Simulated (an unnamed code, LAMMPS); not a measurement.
# Amorphous SiO0.5 (79 atoms): a short ab initio trajectory, part 3 of 3

How do the atoms of amorphous SiO0.5 (79 atoms) move, and what local order do they keep?

unnamed code; Kohn-Sham DFT, r2SCAN, PAW (set soft_2), plane waves.

The cell: 53 Si and 26 O. The quench rate of 50 K/ps far exceeds what a furnace or splat quench reaches. The starting topology of bonds comes from the classical model. The Brillouin zone is sampled at Γ only, in a cell whose shortest periodic width is 11 Å.

So far. Step 4 (Dynamics started at 300 K): Over the second half of 70 fs the temperature averages 1222 K with swings of 92 K r.m.s. The conserved energy stays within 0.26 meV/atom, peak to peak. From first frame to last O has the largest mean square displacement, 0.23 Å² at the end; the farthest move is 1.58 Å. The mean temperature of 1222 K lies well off the 300 K of the input, so the thermostat hasn't yet brought the run to equilibrium. The run spans 0.07 ps, too short for its means to be equilibrium values.

## (6) Single point at the last frame

The last frame is solved again with fuller output, to read the electronic structure of a thermally displaced geometry.

Contents of input.yaml:

```yaml
crystal:
  lattice:
    - [11.195, 0.0, 0.0]
    - [0.0, 11.195, 0.0]
    - [0.0, 0.0, 11.195]
  atoms:
    - { symbol: Si, position: [0.72259, 0.19677, 0.00954] }
    - { symbol: Si, position: [0.37273, 0.89124, 0.98445] }
    - { symbol: Si, position: [0.41551, 0.52125, 0.99923] }
    - { symbol: Si, position: [0.41823, 0.84646, 0.4837] }
    - { symbol: Si, position: [0.72586, 0.01266, 0.10413] }
    - { symbol: Si, position: [0.62408, 0.0494, 0.72332] }
    - { symbol: Si, position: [0.10813, 0.08792, 0.71211] }
    - { symbol: Si, position: [0.9182, 0.62826, 0.5333] }
    - { symbol: Si, position: [0.2971, 0.68406, 0.38918] }
    - { symbol: Si, position: [0.19875, 0.27888, 0.65266] }
    - { symbol: Si, position: [0.39046, 0.83795, 0.7723] }
    - { symbol: Si, position: [0.44758, 0.42496, 0.18818] }
    - { symbol: Si, position: [0.69014, 0.40791, 0.73914] }
    - { symbol: Si, position: [0.58945, 0.05337, 0.25582] }
    - { symbol: Si, position: [0.02093, 0.73676, 0.87401] }
    - { symbol: Si, position: [0.67369, 0.60751, 0.70476] }
    - { symbol: Si, position: [0.60988, 0.2943, 0.17282] }
    - { symbol: Si, position: [0.07316, 0.53808, 0.63116] }
    - { symbol: Si, position: [0.23304, 0.91886, 0.25542] }
    - { symbol: Si, position: [0.91223, 0.41777, 0.36962] }
    - { symbol: Si, position: [0.80543, 0.60426, 0.23376] }
    - { symbol: Si, position: [0.1122, 0.29218, 0.11688] }
    - { symbol: Si, position: [0.02965, 0.4656, 0.90248] }
    - { symbol: Si, position: [0.8133, 0.92485, 0.8675] }
    - { symbol: Si, position: [0.41092, 0.2661, 0.87682] }
    - { symbol: Si, position: [0.58101, 0.74376, 0.81001] }
    - { symbol: Si, position: [0.91526, 0.10915, 0.81472] }
    - { symbol: Si, position: [0.12903, 0.78582, 0.057] }
    - { symbol: Si, position: [0.62002, 0.24408, 0.83782] }
    - { symbol: Si, position: [0.88731, 0.31141, 0.87523] }
    - { symbol: Si, position: [0.37489, 0.08992, 0.20683] }
    - { symbol: Si, position: [0.39486, 0.22623, 0.67282] }
    - { symbol: Si, position: [0.92435, 0.01158, 0.42249] }
    - { symbol: Si, position: [0.65305, 0.71437, 0.42892] }
    - { symbol: Si, position: [0.89683, 0.00629, 0.21442] }
    - { symbol: Si, position: [0.4929, 0.57908, 0.39998] }
    - { symbol: Si, position: [0.2048, 0.6988, 0.73484] }
    - { symbol: Si, position: [0.56089, 0.79307, 0.01465] }
    - { symbol: Si, position: [0.39469, 0.09746, 0.99672] }
    - { symbol: Si, position: [0.68529, 0.23352, 0.44841] }
    - { symbol: Si, position: [0.08968, 0.24919, 0.41433] }
    - { symbol: Si, position: [0.74585, 0.04782, 0.53912] }
    - { symbol: Si, position: [0.54729, 0.3426, 0.57971] }
    - { symbol: Si, position: [0.59111, 0.64002, 0.17566] }
    - { symbol: Si, position: [0.16124, 0.73211, 0.53578] }
    - { symbol: Si, position: [0.63666, 0.91714, 0.41487] }
    - { symbol: Si, position: [0.96749, 0.1582, 0.04769] }
    - { symbol: Si, position: [0.02055, 0.82886, 0.4283] }
    - { symbol: Si, position: [0.23479, 0.54618, 0.14307] }
    - { symbol: Si, position: [0.26928, 0.25791, 0.26408] }
    - { symbol: Si, position: [0.19861, 0.48315, 0.76007] }
    - { symbol: Si, position: [0.98727, 0.8174, 0.21326] }
    - { symbol: Si, position: [0.41555, 0.02028, 0.66337] }
    - { symbol: O, position: [0.14282, 0.63416, 0.06041] }
    - { symbol: O, position: [0.76874, 0.91499, 0.99623] }
    - { symbol: O, position: [0.79098, 0.65368, 0.36856] }
    - { symbol: O, position: [0.64217, 0.18985, 0.30056] }
    - { symbol: O, position: [0.14262, 0.31366, 0.51594] }
    - { symbol: O, position: [0.79669, 0.347, 0.44248] }
    - { symbol: O, position: [0.97153, 0.53045, 0.43983] }
    - { symbol: O, position: [0.03381, 0.12111, 0.43197] }
    - { symbol: O, position: [0.09107, 0.43563, 0.05637] }
    - { symbol: O, position: [0.96046, 0.59763, 0.88242] }
    - { symbol: O, position: [0.39336, 0.99308, 0.51821] }
    - { symbol: O, position: [0.69006, 0.93553, 0.77287] }
    - { symbol: O, position: [0.01186, 0.32532, 0.32598] }
    - { symbol: O, position: [0.38532, 0.396, 0.93365] }
    - { symbol: O, position: [0.33622, 0.82954, 0.33895] }
    - { symbol: O, position: [0.50183, 0.54079, 0.26037] }
    - { symbol: O, position: [0.86642, 0.47962, 0.2509] }
    - { symbol: O, position: [0.22588, 0.61247, 0.28245] }
    - { symbol: O, position: [0.8999, 0.6977, 0.1704] }
    - { symbol: O, position: [0.35977, 0.37188, 0.32093] }
    - { symbol: O, position: [0.83579, 0.40564, 0.76787] }
    - { symbol: O, position: [0.65373, 0.67541, 0.57415] }
    - { symbol: O, position: [0.84468, 0.277, 0.0131] }
    - { symbol: O, position: [0.90321, 0.82007, 0.84997] }
    - { symbol: O, position: [0.24219, 0.86729, 0.09394] }
    - { symbol: O, position: [0.52511, 0.46424, 0.48895] }
kpoints:
  mp_grid: { grid: [1, 1, 1] }
hamiltonian:
  xc: r2scan
scf:
  occupations: { method: gaussian, width: 0.05 }
output:
  forces: true
  stress: true
  populations: true
  dos:
    method: { smearing: { sigma: 0.1 } }
    de: 0.1
    projected: { site_lists: { O: [O], Si: [Si] } }
  eigenvalues: true
  write_density: true
  write_potential: true
  volumetric_format: npy
```

The run is started by

```bash
> dft run input.yaml --threads 4 --pin off --max-ram 8192MiB --backend cpu --events-out ev --progress --plain --runs-dir out
```

Log:

```text
[...]
Crystal: 79 atoms, lattice volume = 1403.047 Å³
Basis set: ecut = 500 eV, 35585 PW (Γ), exchange–correlation on 360×360×360 points (64 copies of the dense FFT grid, shifted against one another)
Bands: 263, of which v1, the nominal top of the filled ones, is band 184 counted from 1 (183 counted from 0)
Symmetry: 1 space group operations
[...]
k-points: 1
[...]
SCF iter   1: F=—  HF=-48641.262362 eV  |F-HF|=—  |Δ(HF+E_count)|=         —  Δρ=9.21e-3  dr2=3.23e0  dr2_τ=3.28e0  ethr=1.77e-3  ⟨swp⟩=7.0  Hψ=1319  notcnv=0  defer=44
[...]
SCF iter  14: F=-48642.372521 eV  HF=-48642.372521 eV  |F-HF|=2.51e-8  |Δ(HF+E_count)|=   1.96e-8  Δρ=1.26e-6  dr2=4.30e-8  dr2_τ=1.45e-9  ethr=2.72e-11  ⟨swp⟩=18.0  Hψ=2375  notcnv=0
SCF 1 converged in 14 iterations: F = -48642.372521 eV  dr2 = 4.30e-8
[...]
SCF converged after 14 iterations
Free energy (F): -48642.372521 eV
[...]
Internal energy: -48642.350902 eV  (E = F + TS)
E sigma→0 (E₀):  -48642.361712 eV
Entropy (-TS):   -0.021620 eV (-0.274 meV/atom)
Fermi energy:    5.818554 eV
[...]
--- Forces (eV/Å), atoms counted from 1 ---
  atom   1  Si    -4.08549323    -0.58413459     1.51928892
  atom   2  Si     0.67920077     0.64641886    -1.09988462
  atom   3  Si     0.01681923     1.56047109     0.96500058
  atom   4  Si     1.01028057     1.90735834     0.27180248
  atom   5  Si    -0.37040424    -0.75632087    -0.72234839
  atom   6  Si    -1.28513766     2.80816285    -1.76425475
  atom   7  Si    -0.21379062     0.46964938     0.41211403
  atom   8  Si    -0.17267141     2.46327277     0.88017253
  atom   9  Si     0.30659534    -1.31919562     0.71121937
  atom  10  Si    -0.74106533    -0.10097543     0.61573002
  atom  11  Si    -0.33309759    -0.27064316     0.26433005
  atom  12  Si    -1.26204303    -3.33125057     0.53654023
  atom  13  Si    -0.96183687     0.31999972    -1.14939066
  atom  14  Si    -1.48497551    -1.39384833    -0.36388470
[...]
atom  78  O      2.13617064     0.13173328     0.09117304
  atom  79  O     -0.66411485     0.48274544    -0.29347393
  max |Σ_I F_I| component: 3.22e-5 eV/Å
--- Stress (GPa, compression-positive) ---
       -1.147650      -1.835734       2.145553
       -1.835734      -1.363799       2.224827
        2.145554       2.224827       1.407842
  P = ⅓ Tr σ = -0.3679 GPa (-3.679 kbar)
--- Band table (eV) ---
[...]
--- Löwdin populations: 79 sites ---
  site symbol       q [e]
     0     Si      3.5483
     1     Si      3.6448
     2     Si      3.6258
[...]
78      O      6.7681
  spilling = 0.015133 (of n_electrons = 368.000000)
```

Run time: 55 s. Hardware: 4 threads of Arm Neoverse V2, shared host; peak memory 3.9 GiB; 3.6 min of CPU time.

The run gave:

* free energy: -48642.3725 eV
* free energy per atom: -615.7262 eV/atom
* SCF cycles: 14
* pressure: -0.3679 GPa
* r.m.s. force component: 1.449 eV/Å
* longest force: 8 eV/Å
* Fermi energy: 5.819 eV
* levels partly filled by over 2 per cent: 2
* spilling of the projection: 0.01513

Length of the force by element:

```
element  coordination  atoms  mean length of the force (eV/Å)  spread  least  most
      O           all     26                             2.23    1.42  0.403  6.94
     Si           all     53                             2.04    1.34  0.504  8.00
```

Löwdin charges by element (they lack the spilled electrons, 0.070 e an atom on average):

```
element  coordination  atoms  mean charge (e)  spread   least    most
      O           all     26           -0.764  0.0305  -0.815  -0.700
     Si           all     53             0.48   0.477  -0.187    1.79
```

Density of states as counts of states in windows of 1 eV (from the Fermi level), total and the larger projections:

```
from (eV)  to (eV)  total  Si p   O p  Si s
      -14      -13    1.0   0.1   0.5   0.3
      -13      -12   13.1   1.7   5.3   5.9
      -12      -11   21.1   3.3   9.0   8.4
      -11      -10   20.0   3.9   8.8   6.8
      -10       -9   20.7   4.9   9.7   5.5
       -9       -8   24.9   7.5  11.3   5.4
       -8       -7   27.5   8.3  13.9   4.5
       -7       -6   40.4  10.6  23.5   5.0
       -6       -5   38.8   9.6  24.2   3.9
       -5       -4   25.0   8.3  12.9   3.1
       -4       -3   25.8  15.9   5.8   3.4
       -3       -2   25.9  18.5   4.1   2.4
       -2       -1   19.2  14.0   2.2   2.1
       -1        0   12.7   9.4   1.0   1.5
        0        1   18.2  12.7   1.0   2.6
        1        2   27.2  16.7   1.4   5.0
        2        3   30.5  18.0   1.6   5.2
        3        4   33.1  19.2   1.8   4.8
        4        5   34.9  18.6   1.7   4.5
```

Between -26 and -14 eV lie 52 more states.

The levels nearest the highest filled one (over half full), pooled over k-points and spins:

```
level less the highest filled one (eV)  occupation
                                -0.628           2
                                -0.577           2
                                -0.411           2
                                -0.259           2
                                -0.104           2
                                     0        1.83
                                0.0979       0.166
                                 0.279           0
                                 0.426           0
                                 0.472           0
                                 0.651           0
                                 0.750           0
```

Electrostatic potential energy in the ab plane at fractional z = 0.432, with atoms of Si and O within 0.2 Å of it. With pseudopotentials it is smooth inside the atoms' cores, unlike the true potential.

Ten even steps from '0' (-49 eV) to '9' (10 eV), each cell a mean:
```
8999999999999999986336899974114
8889999999988889972002799988777
3468999999875468873003799999886
0027999999863247987667899999861
0037899998875568998778899999972
5578888887788889986313689999987
8899888742478999984000489999999
9999998621268988886201588899999
9999999754588864678766888898889
8999999988898610158899999998877
4899999999998620268999999999731
3899999999999865679999999998620
8999999999999997679999999987665
8999999999999999899999999875457
8999999999999999999999974366567
8888899999999999999988840048888
8533589999999999999865664479998
7200279999999999998610158999998
7300379999999999998500048999999
6445789999999999998743478999999
1038999999999999999888889999997
2148999999999999999999999988776
6789999999999999999999888874114
7999999999999999998888889861002
```
Columns run along a (11.2 Å; values clipped at the 3rd and 97th percentile), rows up along b (11.2 Å). Atoms in or near the plane, at fractional coordinates: Si at (0.92, 0.01), Si at (0.65, 0.71), Si at (0.69, 0.23), Si at (0.09, 0.25), Si at (0.64, 0.92), Si at (0.02, 0.83), O at (0.80, 0.35), O at (0.97, 0.53), O at (0.03, 0.12).

Valence density in the ab plane at fractional z = 0.432, with atoms of Si and O within 0.2 Å of it. It is the smooth field of the valence electrons, not physical close to the nuclei.

Ten steps, logarithmic in the rise over the least value, from '_' (0.0 e/Å³) to '@' (6.1 e/Å³), each cell a mean:
```
==::....__________..::------::::::------======--::--------====
==--::....________..::::----------==--::::==----::..::--====++
====----::..____..::------------======----==--::......::--====
::::------::....::--======----==----====++==--::..____..::----
::--====--::::::::--======----------====++==--::..____..::----
========------------====------::::----======--::........::----
------------========--------::::::--==::..::--------::::::::--
::....::::--======----====--------======::--==++++++==--::::::
::........::--------====================----==++**++==--------
++--..____....::::::----====--::--==----::..::--==------==****
%%++::__________......::--------====--::..____......::--**%%@@
%%++::________________....--==++**++--..__________..::==**@@@@
++--..__________________..::==**##**==::______....::::--++**##
--....________________......--++**++--..____..--======----====
::::....::....______..........::----::......--**%%%%**++----::
--------==--::..____......____......::::::--++%%@@@@##++--::::
------==++==--..________________..::::------++**%%%%**--::::::
----::--====--....______________..::--==--::--==++==--......::
======------::..__________________..------::::----::..____..::
####**++--::....__________________..::------==--::....__..::==
@@@@%%++--..________________________..::--------::::....::--**
@@@@%%++::__________________________....::------::::------==**
****++--..__________....::....____....::::----------====----++
----::..____________..------::....::::--------------==--::::--
```
Columns run along a (11.2 Å), rows up along b (11.2 Å). Atoms in or near the plane, at fractional coordinates: Si at (0.92, 0.01), Si at (0.65, 0.71), Si at (0.69, 0.23), Si at (0.09, 0.25), Si at (0.64, 0.92), Si at (0.02, 0.83), O at (0.80, 0.35), O at (0.97, 0.53), O at (0.03, 0.12).

Mean Löwdin charges: O -0.76, Si +0.48 e (they miss 1.5 % of the electrons, so they add up to more than the cell's charge). Within 0.4 eV of the Fermi level the largest share is Si p (78 % of the projected weight).

Local excerpt of 8 atoms (numbers count through the whole input) about Si41, which bears the longest force; x, y, z are measured from there.

```
atom      x      y      z  distance (Å)  Löwdin charge (e)     Fx     Fy  Fz (eV/Å)
Si41   0.00   0.00   0.00          0.00               1.58   2.05  -5.03      -5.87
 O58   0.59   0.72   1.14          1.47              -0.79   2.08   3.31       5.73
 O66  -0.87   0.85  -0.99          1.57              -0.79  -1.63   1.32      -0.53
 O61  -0.63  -1.43   0.20          1.58              -0.79  -1.39  -1.31       0.76
Si50   2.01   0.10  -1.68          2.62               0.42  -0.48   0.96       1.82
Si20  -1.99   1.89  -0.50          2.79               1.79  -2.78  -0.17       1.03
Si10   1.22   0.33   2.67          2.95               0.51  -0.74  -0.10       0.62
Si33  -1.85  -2.66   0.09          3.24               0.59   0.88   1.81       0.62
```

## (7) Results

```yaml
mean_temperature_second_half: 1222 K
temperature_swing_second_half: 92.19 K
slope_of_the_conserved_energy_against_time_by_least_squares: -1.534 meV/atom/ps
free_energy_per_atom: -615.7262 eV/atom
pressure: -0.3679 GPa
r_m_s_force_component: 1.449 eV/Å
wall_time_of_the_3_dft_runs: 26 min
```

Over the second half of 70 fs the temperature averages 1222 K with swings of 92 K r.m.s. The conserved energy stays within 0.26 meV/atom, peak to peak. The mean temperature of 1222 K lies well off the 300 K of the input, so the thermostat hasn't yet brought the run to equilibrium. The run spans 0.07 ps, too short for its means to be equilibrium values. Counting bands leaves a spacing of only 0.098 eV (at Γ alone), which the smearing bridges: 2 levels are partly filled by over 2 %, so a gap, if any, is small at this level.

What to keep in mind: The pressure of a single frame lacks the kinetic term, about 0.95 GPa here.

[Logs are printed without paths, hosts, clocks, repeated set-up lines and the standing remarks that a program may print on its own settings, such as how far it seeks lower states.]

[Hosts, paths, dates, database ids (printed as entryN), source tags and the programs' standing remarks are cut or masked in the printed files.]
